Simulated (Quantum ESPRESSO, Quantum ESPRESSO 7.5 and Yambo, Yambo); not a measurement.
# A GW chain in Yambo: InO (GaSe-type monolayer)

Aim: the G0W0 gap of InO (GaSe-type monolayer) on PBE, step by step.

Calculated with Quantum ESPRESSO 7.5 and Yambo 5.3.0; PBE and many-body steps on it, plane waves.

## Step 1: The structure

The cell holds 4 atoms: 2 In and 2 O. Its edges and angles: a = 3.447 Å, b = 3.447 Å, c = 18.000 Å, α = 90.0°, β = 90.0°, γ = 120.0°. Vacuum lies along c.

The structure was relaxed with PBE. The runs that relaxed it are not among those shown.

## Step 2: Ground state

This step: Quantum ESPRESSO 7.5; DFT, PBE, plane waves, norm-conserving pseudopotentials.

The ground-state density comes first.

Contents of pw.in:

```
&control
  calculation = 'scf'
  prefix = 'x'
  outdir = 'o'
  pseudo_dir = 'pseudo'
/
&system
  ibrav = 0
  nat = 4
  ntyp = 2
  ecutwfc = 72.0
  nbnd = 25
  force_symmorphic = .true.
/
&electrons
  conv_thr = 1e-10
  electron_maxstep = 80
  mixing_beta = 0.5
/
ATOMIC_SPECIES
  In 114.82 In.upf
  O 15.999 O.upf
CELL_PARAMETERS angstrom
  3.4472037363 -0.0000000001 0.0000000000
  -1.7236018681 2.9853660077 0.0000000000
  0.0000000000 0.0000000000 18.0000000000
ATOMIC_POSITIONS crystal
  In 0.3333333333 0.6666666667 0.5793037017
  In 0.3333333333 0.6666666667 0.4206962983
  O 0.6666666667 0.3333333333 0.6232574591
  O 0.6666666667 0.3333333333 0.3767425409
K_POINTS automatic
  12 12 1 0 0 0
```

Launch:

```
OMP_NUM_THREADS=1 mpirun -n 4 pw.x -nk 4 -in pw.in > pw.out
```

What it wrote:

```text
Program PWSCF v.7.5 starts

     This program is part of the open-source Quantum ESPRESSO suite
     for quantum simulation of materials; please cite
         "P. Giannozzi et al., J. Phys.:Condens. Matter 21 395502 (2009);
         "P. Giannozzi et al., J. Phys.:Condens. Matter 29 465901 (2017);
         "P. Giannozzi et al., J. Chem. Phys. 152 154105 (2020);
     in publications or presentations arising from this work. More details at
     Message from routine setup:
     using ibrav=0 with symmetry is DISCOURAGED, use correct ibrav instead

     G-vector sticks info

     bravais-lattice index     =            0
     lattice parameter (alat)  =       6.5143  a.u.
     unit-cell volume          =    1250.0680 (a.u.)^3
     number of atoms/cell      =            4
     number of atomic types    =            2
     number of electrons       =        38.00
     number of Kohn-Sham states=           25
     kinetic-energy cutoff     =      72.0000  Ry
     charge density cutoff     =     288.0000  Ry
     scf convergence threshold =      1.0E-10
     mixing beta               =       0.5000
     number of iterations used =            8  plain     mixing
     Exchange-correlation= PBE
                           (   1   4   3   4   0   0   0)

     celldm(1)=   6.514271  celldm(2)=   0.000000  celldm(3)=   0.000000
     celldm(4)=   0.000000  celldm(5)=   0.000000  celldm(6)=   0.000000

     crystal axes: (cart. coord. in units of alat)
               a(1) = (   1.000000  -0.000000   0.000000 )
               a(2) = (  -0.500000   0.866025   0.000000 )
               a(3) = (   0.000000   0.000000   5.221623 )

     reciprocal axes: (cart. coord. in units 2 pi/alat)
               b(1) = (  1.000000  0.577350 -0.000000 )
               b(2) = (  0.000000  1.154701 -0.000000 )
               b(3) = ( -0.000000 -0.000000  0.191511 )
     Pseudo is Norm-conserving + core correction, Zval = 13.0
     Generated using ONCVPSP code by D. R. Hamann
     Using radial grid of 1964 points,  6 beta functions with:
     Pseudo is Norm-conserving + core correction, Zval =  6.0
     Generated using ONCVPSP code by D. R. Hamann
     Using radial grid of  936 points,  5 beta functions with:
     In               13.00   114.82000     In( 1.00)
     O                 6.00    15.99900     O ( 1.00)

     12 Sym. Ops. (no inversion) found

   Cartesian axes

     site n.     atom                  positions (alat units)
         1        In     tau(   1) = (  -0.0000000   0.5773503   3.0249058  )
         2        In     tau(   2) = (  -0.0000000   0.5773503   2.1967177  )
         3        O      tau(   3) = (   0.5000000   0.2886751   3.2544158  )
         4        O      tau(   4) = (   0.5000000   0.2886751   1.9672077  )

     number of k points=    19
                       cart. coord. in units 2pi/alat
        k(    1) = (   0.0000000   0.0000000   0.0000000), wk =   0.0138889
        k(    2) = (   0.0000000   0.0962250   0.0000000), wk =   0.0833333
        k(    3) = (   0.0000000   0.1924501   0.0000000), wk =   0.0833333
        k(    4) = (   0.0000000   0.2886751   0.0000000), wk =   0.0833333
        k(    5) = (   0.0000000   0.3849002   0.0000000), wk =   0.0833333
        k(    6) = (   0.0000000   0.4811252   0.0000000), wk =   0.0833333
        k(    7) = (  -0.0000000  -0.5773503   0.0000000), wk =   0.0416667
        k(    8) = (   0.0833333   0.1443376   0.0000000), wk =   0.0833333
        k(    9) = (   0.0833333   0.2405626   0.0000000), wk =   0.1666667
        k(   10) = (   0.0833333   0.3367877   0.0000000), wk =   0.1666667
     [... 7 further rows ...]
        k(   18) = (   0.2500000   0.5292377   0.0000000), wk =   0.1666667
        k(   19) = (   0.3333333   0.5773503   0.0000000), wk =   0.0277778

     Dense  grid:   103413 G-vectors     FFT dimensions: (  36,  36, 192)

     Initial potential from superposition of free atoms

     starting charge      37.9922, renormalised to      38.0000
     Starting wfcs are   26 randomized atomic wfcs

     per-process dynamical memory:    87.8 Mb

     Self-consistent Calculation

     iteration #  1     ecut=    72.00 Ry     beta= 0.50

     total energy              =    -331.44118708 Ry
     estimated scf accuracy    <       1.25043985 Ry

     iteration #  2     ecut=    72.00 Ry     beta= 0.50

     total energy              =    -331.64833870 Ry
     estimated scf accuracy    <       1.59385532 Ry

     iteration #  3     ecut=    72.00 Ry     beta= 0.50

     total energy              =    -331.94793248 Ry
     estimated scf accuracy    <       0.04895330 Ry

     iteration #  4     ecut=    72.00 Ry     beta= 0.50

     total energy              =    -331.95137276 Ry
     estimated scf accuracy    <       0.00781712 Ry

     iteration #  5     ecut=    72.00 Ry     beta= 0.50

     total energy              =    -331.95273995 Ry
     estimated scf accuracy    <       0.00283336 Ry

     iteration #  6     ecut=    72.00 Ry     beta= 0.50

     total energy              =    -331.95322446 Ry
     estimated scf accuracy    <       0.00001305 Ry

     iteration #  7     ecut=    72.00 Ry     beta= 0.50

     total energy              =    -331.95323716 Ry
     estimated scf accuracy    <       0.00000881 Ry

     iteration #  8     ecut=    72.00 Ry     beta= 0.50

     total energy              =    -331.95323915 Ry
     estimated scf accuracy    <       0.00000130 Ry

     iteration #  9     ecut=    72.00 Ry     beta= 0.50

     total energy              =    -331.95323941 Ry
     estimated scf accuracy    <       0.00000021 Ry

     iteration # 10     ecut=    72.00 Ry     beta= 0.50

     total energy              =    -331.95323943 Ry
     estimated scf accuracy    <       0.00000003 Ry

     iteration # 11     ecut=    72.00 Ry     beta= 0.50

     total energy              =    -331.95323944 Ry
     estimated scf accuracy    <          1.0E-09 Ry

     iteration # 12     ecut=    72.00 Ry     beta= 0.50

     End of self-consistent calculation

          k = 0.0000 0.0000 0.0000 ( 12949 PWs)   bands (ev):

   -18.7413 -18.7213 -14.6774 -14.6774 -14.6344 -14.6344 -14.6060 -14.4190
   -14.4190 -14.2534 -14.2534 -14.1232  -6.8378  -3.9625  -2.8087  -2.8087
    -2.7770  -2.7770  -1.8179  -0.7020   2.2032   4.9231   4.9731   6.2643
     6.6273

          k = 0.0000 0.0962 0.0000 ( 12895 PWs)   bands (ev):

   -18.7316 -18.7127 -14.7029 -14.6602 -14.6157 -14.6143 -14.5481 -14.4234
   -14.4189 -14.2678 -14.2550 -14.0922  -6.7634  -4.0282  -3.0769  -3.0127
    -2.8693  -2.8329  -1.7056  -0.3643   2.4224   5.0413   5.0598   6.3735
     6.7173

          k = 0.0000 0.1925 0.0000 ( 12849 PWs)   bands (ev):

   -18.7073 -18.6912 -14.7149 -14.6170 -14.5649 -14.5554 -14.4864 -14.4143
   -14.3869 -14.2899 -14.2585 -14.0205  -6.5772  -4.3697  -3.6045  -3.2728
    -3.0344  -2.9850  -1.5348   0.3460   2.9536   5.3095   5.3947   5.7985
     6.7154

          k = 0.0000 0.2887 0.0000 ( 12871 PWs)   bands (ev):

     [... further k-points ...]

     highest occupied, lowest unoccupied level (ev):    -1.0892   -0.7020

!    total energy              =    -331.95323944 Ry
     estimated scf accuracy    <          4.1E-11 Ry

     The total energy is the sum of the following terms:
     one-electron contribution =   -1313.61350834 Ry
     hartree contribution      =     674.00004838 Ry
     xc contribution           =     -96.90947406 Ry
     ewald contribution        =     404.56969458 Ry

     convergence has been achieved in  12 iterations

     XML data file, charge density, pseudopotentials, collected wavefunctions

=------------------------------------------------------------------------------=
   JOB DONE.
=------------------------------------------------------------------------------=
```

It took 31 s on 4 MPI ranks of Arm Neoverse V2, shared host; peak memory 0.59 GiB.

This step gave:

| Item | Value |
| --- | --- |
| total energy | -4516.4539 eV |
| gap | 0.3873 eV |
| k of the valence top | 0.3333, 0.3333, 0 |
| k of the conduction bottom | 0, 0, 0 |
| least direct gap | 1.116 eV |

The gap is indirect, with the least direct gap 0.73 eV higher.

## Step 3: Bands along the symmetry lines

The cheap functional maps the bands first; the places of the edges decide which points the dearer methods must see.

Contents of pw.in:

```
&control
  calculation = 'bands'
  prefix = 'x'
  outdir = 'o'
  pseudo_dir = 'pseudo'
/
&system
  ibrav = 0
  nat = 4
  ntyp = 2
  ecutwfc = 72.0
  nbnd = 25
  force_symmorphic = .true.
/
&electrons
  conv_thr = 1e-9
  electron_maxstep = 80
  diago_full_acc = .true.
  diago_thr_init = 5e-6
/
ATOMIC_SPECIES
  In 114.82 In.upf
  O 15.999 O.upf
CELL_PARAMETERS angstrom
  3.4472037363 -0.0000000001 0.0000000000
  -1.7236018681 2.9853660077 0.0000000000
  0.0000000000 0.0000000000 18.0000000000
ATOMIC_POSITIONS crystal
  In 0.3333333333 0.6666666667 0.5793037017
  In 0.3333333333 0.6666666667 0.4206962983
  O 0.6666666667 0.3333333333 0.6232574591
  O 0.6666666667 0.3333333333 0.3767425409
K_POINTS crystal
  25
  0.00000000 0.00000000 0.00000000 1
  0.06250000 0.00000000 0.00000000 1
  0.12500000 0.00000000 0.00000000 1
  0.18750000 0.00000000 0.00000000 1
  0.25000000 0.00000000 0.00000000 1
  0.31250000 0.00000000 0.00000000 1
  0.37500000 0.00000000 0.00000000 1
  0.43750000 0.00000000 0.00000000 1
  0.50000000 0.00000000 0.00000000 1
  0.47916667 0.04166667 0.00000000 1
  0.45833333 0.08333333 0.00000000 1
  0.43750000 0.12500000 0.00000000 1
  0.41666666 0.16666666 0.00000000 1
  0.39583333 0.20833333 0.00000000 1
  0.37500000 0.25000000 0.00000000 1
  0.35416666 0.29166666 0.00000000 1
  0.33333333 0.33333333 0.00000000 1
  0.29166666 0.29166666 0.00000000 1
  0.25000000 0.25000000 0.00000000 1
  0.20833333 0.20833333 0.00000000 1
  0.16666666 0.16666666 0.00000000 1
  0.12500000 0.12500000 0.00000000 1
  0.08333333 0.08333333 0.00000000 1
  0.04166667 0.04166667 0.00000000 1
  0.00000000 0.00000000 0.00000000 1
```

What it wrote:

```text
[banner, memory and clock lines left out]
Program PWSCF v.7.5 starts

     Atomic positions and unit cell read from directory:
     o/x.save/

     Message from routine setup:
     using ibrav=0 with symmetry is DISCOURAGED, use correct ibrav instead

     G-vector sticks info

     bravais-lattice index     =            0
     lattice parameter (alat)  =       6.5143  a.u.
     unit-cell volume          =    1250.0680 (a.u.)^3
     number of atoms/cell      =            4
     number of atomic types    =            2
     number of electrons       =        38.00
     number of Kohn-Sham states=           25
     kinetic-energy cutoff     =      72.0000  Ry
     charge density cutoff     =     288.0000  Ry
     Exchange-correlation= PBE
                           (   1   4   3   4   0   0   0)

     celldm(1)=   6.514271  celldm(2)=   0.000000  celldm(3)=   0.000000
     celldm(4)=   0.000000  celldm(5)=   0.000000  celldm(6)=   0.000000

     crystal axes: (cart. coord. in units of alat)
               a(1) = (   1.000000  -0.000000   0.000000 )
               a(2) = (  -0.500000   0.866025   0.000000 )
               a(3) = (   0.000000   0.000000   5.221623 )

     reciprocal axes: (cart. coord. in units 2 pi/alat)
               b(1) = (  1.000000  0.577350 -0.000000 )
               b(2) = (  0.000000  1.154701 -0.000000 )
               b(3) = ( -0.000000 -0.000000  0.191511 )
     Pseudo is Norm-conserving + core correction, Zval = 13.0
     Generated using ONCVPSP code by D. R. Hamann
     Using radial grid of 1964 points,  6 beta functions with:
     Pseudo is Norm-conserving + core correction, Zval =  6.0
     Generated using ONCVPSP code by D. R. Hamann
     Using radial grid of  936 points,  5 beta functions with:
     In               13.00   114.82000     In( 1.00)
     O                 6.00    15.99900     O ( 1.00)

     12 Sym. Ops. (no inversion) found

   Cartesian axes

     site n.     atom                  positions (alat units)
         1        In     tau(   1) = (  -0.0000000   0.5773503   3.0249058  )
         2        In     tau(   2) = (  -0.0000000   0.5773503   2.1967177  )
         3        O      tau(   3) = (   0.5000000   0.2886751   3.2544158  )
         4        O      tau(   4) = (   0.5000000   0.2886751   1.9672077  )

     number of k points=    25
                       cart. coord. in units 2pi/alat
        k(    1) = (   0.0000000   0.0000000   0.0000000), wk =   0.0800000
        k(    2) = (   0.0625000   0.0360844   0.0000000), wk =   0.0800000
        k(    3) = (   0.1250000   0.0721688   0.0000000), wk =   0.0800000
[...]
[... 13 further rows ...]
        k(   24) = (   0.0416667   0.0721688   0.0000000), wk =   0.0800000
        k(   25) = (   0.0000000   0.0000000   0.0000000), wk =   0.0800000

     Dense  grid:   103413 G-vectors     FFT dimensions: (  36,  36, 192)

     The potential is recalculated from file :
     o/x.save/charge-density

     Starting wfcs are   26 randomized atomic wfcs

     Band Structure Calculation

     End of band structure calculation

          k = 0.0000 0.0000 0.0000 ( 12949 PWs)   bands (ev):

   -18.7413 -18.7213 -14.6773 -14.6773 -14.6344 -14.6344 -14.6059 -14.4189
   -14.4189 -14.2533 -14.2533 -14.1232  -6.8377  -3.9625  -2.8087  -2.8087
    -2.7770  -2.7770  -1.8179  -0.7019   2.2032   4.9231   4.9731   6.2643
     6.6273

          k = 0.0625 0.0361 0.0000 ( 12887 PWs)   bands (ev):

[...]
6.6783

          k = 0.1250 0.0722 0.0000 ( 12883 PWs)   bands (ev):

[...]
6.6392

[...]
k = 0.0417 0.0722 0.0000 ( 12879 PWs)   bands (ev):

[...]
6.6953

          k = 0.0000 0.0000 0.0000 ( 12949 PWs)   bands (ev):

[...]
-14.4189 -14.2533 -14.2533 -14.1232  -6.8377  -3.9625  -2.8087  -2.8087
    -2.7770  -2.7770  -1.8179  -0.7019   2.2032   4.9231   4.9731   6.2643
     6.6273

     XML data file, pseudopotentials, collected wavefunctions
```

It took 12 s on 4 MPI ranks; peak memory 0.44 GiB.

This step gave:

```
gap                        : 0.3872 eV
k of the valence top       : 0.3333, 0.3333, 0
k of the conduction bottom : 0, 0, 0
least direct gap           : 1.116 eV
```

The gap is 0.387 eV, as in the run before at this level.

Electronic bands along the path, in eV, zero at the top of the highest filled band:

```csv
point,band 16,band 17,band 18,band 19,band 20,band 21,band 22,band 23
Γ,-1.72,-1.69,-1.69,-0.73,0.39,3.29,6.01,6.06
halfway,-2.19,-2.17,-2.10,-0.31,2.24,4.36,5.75,6.74
M,-2.60,-2.51,-1.97,-0.23,2.31,4.17,5.39,6.89
halfway,-3.11,-2.28,-1.87,-0.13,2.79,4.61,5.86,5.94
K,-3.68,-2.09,-1.82,0.00,3.32,4.48,5.00,6.51
halfway,-2.49,-2.45,-2.08,-0.25,2.70,4.69,5.52,7.02
Γ,-1.72,-1.69,-1.69,-0.73,0.39,3.29,6.01,6.06
```

## Step 4: Empty states on the mesh, 6×6×1 mesh, 56 bands

The sums over transitions need many empty states on a uniform mesh; this step solves for them.

Contents of pw.in:

```
&control
  calculation = 'nscf'
  prefix = 'x'
  outdir = 'o'
  pseudo_dir = 'pseudo'
/
&system
  ibrav = 0
  nat = 4
  ntyp = 2
  ecutwfc = 72.0
  nbnd = 56
  force_symmorphic = .true.
/
&electrons
  conv_thr = 1e-9
  electron_maxstep = 80
  diago_full_acc = .true.
  diago_thr_init = 5e-6
/
ATOMIC_SPECIES
  In 114.82 In.upf
  O 15.999 O.upf
CELL_PARAMETERS angstrom
  3.4472037363 -0.0000000001 0.0000000000
  -1.7236018681 2.9853660077 0.0000000000
  0.0000000000 0.0000000000 18.0000000000
ATOMIC_POSITIONS crystal
  In 0.3333333333 0.6666666667 0.5793037017
  In 0.3333333333 0.6666666667 0.4206962983
  O 0.6666666667 0.3333333333 0.6232574591
  O 0.6666666667 0.3333333333 0.3767425409
K_POINTS automatic
  6 6 1 0 0 0
```

What it wrote:

```text
[banner, memory and clock lines left out]
Program PWSCF v.7.5 starts

     Atomic positions and unit cell read from directory:
     o/x.save/

     Message from routine setup:
     using ibrav=0 with symmetry is DISCOURAGED, use correct ibrav instead

     G-vector sticks info

     bravais-lattice index     =            0
     lattice parameter (alat)  =       6.5143  a.u.
     unit-cell volume          =    1250.0680 (a.u.)^3
     number of atoms/cell      =            4
     number of atomic types    =            2
     number of electrons       =        38.00
     number of Kohn-Sham states=           56
     kinetic-energy cutoff     =      72.0000  Ry
     charge density cutoff     =     288.0000  Ry
     Exchange-correlation= PBE
                           (   1   4   3   4   0   0   0)

     celldm(1)=   6.514271  celldm(2)=   0.000000  celldm(3)=   0.000000
     celldm(4)=   0.000000  celldm(5)=   0.000000  celldm(6)=   0.000000

     crystal axes: (cart. coord. in units of alat)
               a(1) = (   1.000000  -0.000000   0.000000 )
               a(2) = (  -0.500000   0.866025   0.000000 )
               a(3) = (   0.000000   0.000000   5.221623 )

     reciprocal axes: (cart. coord. in units 2 pi/alat)
               b(1) = (  1.000000  0.577350 -0.000000 )
               b(2) = (  0.000000  1.154701 -0.000000 )
               b(3) = ( -0.000000 -0.000000  0.191511 )
     Pseudo is Norm-conserving + core correction, Zval = 13.0
     Generated using ONCVPSP code by D. R. Hamann
     Using radial grid of 1964 points,  6 beta functions with:
     Pseudo is Norm-conserving + core correction, Zval =  6.0
     Generated using ONCVPSP code by D. R. Hamann
     Using radial grid of  936 points,  5 beta functions with:
     In               13.00   114.82000     In( 1.00)
     O                 6.00    15.99900     O ( 1.00)

     12 Sym. Ops. (no inversion) found

   Cartesian axes

     site n.     atom                  positions (alat units)
         1        In     tau(   1) = (  -0.0000000   0.5773503   3.0249058  )
         2        In     tau(   2) = (  -0.0000000   0.5773503   2.1967177  )
         3        O      tau(   3) = (   0.5000000   0.2886751   3.2544158  )
         4        O      tau(   4) = (   0.5000000   0.2886751   1.9672077  )

     number of k points=     7
                       cart. coord. in units 2pi/alat
        k(    1) = (   0.0000000   0.0000000   0.0000000), wk =   0.0555556
        k(    2) = (   0.0000000   0.1924501   0.0000000), wk =   0.3333333
        k(    3) = (   0.0000000   0.3849002   0.0000000), wk =   0.3333333
        k(    4) = (  -0.0000000  -0.5773503   0.0000000), wk =   0.1666667
        k(    5) = (   0.1666667   0.2886751   0.0000000), wk =   0.3333333
        k(    6) = (   0.1666667   0.4811252   0.0000000), wk =   0.6666667
        k(    7) = (   0.3333333   0.5773503   0.0000000), wk =   0.1111111

     Dense  grid:   103413 G-vectors     FFT dimensions: (  36,  36, 192)

     The potential is recalculated from file :
     o/x.save/charge-density

     Starting wfcs are   26 randomized atomic wfcs +   30 random wfcs

     Band Structure Calculation

     End of band structure calculation

          k = 0.0000 0.0000 0.0000 ( 12949 PWs)   bands (ev):

   -18.7413 -18.7213 -14.6773 -14.6773 -14.6344 -14.6344 -14.6060 -14.4189
   -14.4189 -14.2533 -14.2533 -14.1232  -6.8377  -3.9625  -2.8087  -2.8087
    -2.7770  -2.7770  -1.8179  -0.7019   2.2032   4.9231   4.9731   6.2643
[...]
k = 0.0000 0.1925 0.0000 ( 12849 PWs)   bands (ev):

[...]
k = 0.0000 0.3849 0.0000 ( 12889 PWs)   bands (ev):

[...]
15.3554  16.0263  16.6229  17.0820  17.4324  17.6774  18.1688  18.3212
    18.6089  18.7501  18.9924  19.1649  19.3008  19.8507  20.1784  20.5080

          k =-0.0000-0.5774 0.0000 ( 12924 PWs)   bands (ev):

     [... further k-points ...]

     highest occupied, lowest unoccupied level (ev):    -1.0892   -0.7019

     XML data file, pseudopotentials, collected wavefunctions
```

Run time: 13 s. Hardware: 4 MPI ranks; peak memory 0.6 GiB; 51 s of CPU time.

This step gave:

| Property | Result |
| --- | --- |
| gap | 0.3872 eV |
| k of the valence top | 0.3333, 0.3333, 0 |
| k of the conduction bottom | 0, 0, 0 |
| least direct gap | 1.116 eV |
| k points computed | 7 |
| lowest point of the top converged band, above the valence top | 21.60 eV |

On this mesh the gap is 0.387 eV.

(Part 1 of 2 ends here.)

[Paths, hosts, dates, memory and timing lines, banners, echoed tables and standing remarks are left out of the program output.]

[Logs are printed without paths, hosts, clocks, repeated set-up lines and the standing remarks that a program may print on its own settings, such as how far it seeks lower states.]

[Runs of the session that timed out or met a known fault of the program may be left out.]

[Hosts, paths, dates, database ids (printed as entryN), source tags and the programs' standing remarks are cut or masked in the printed files.]
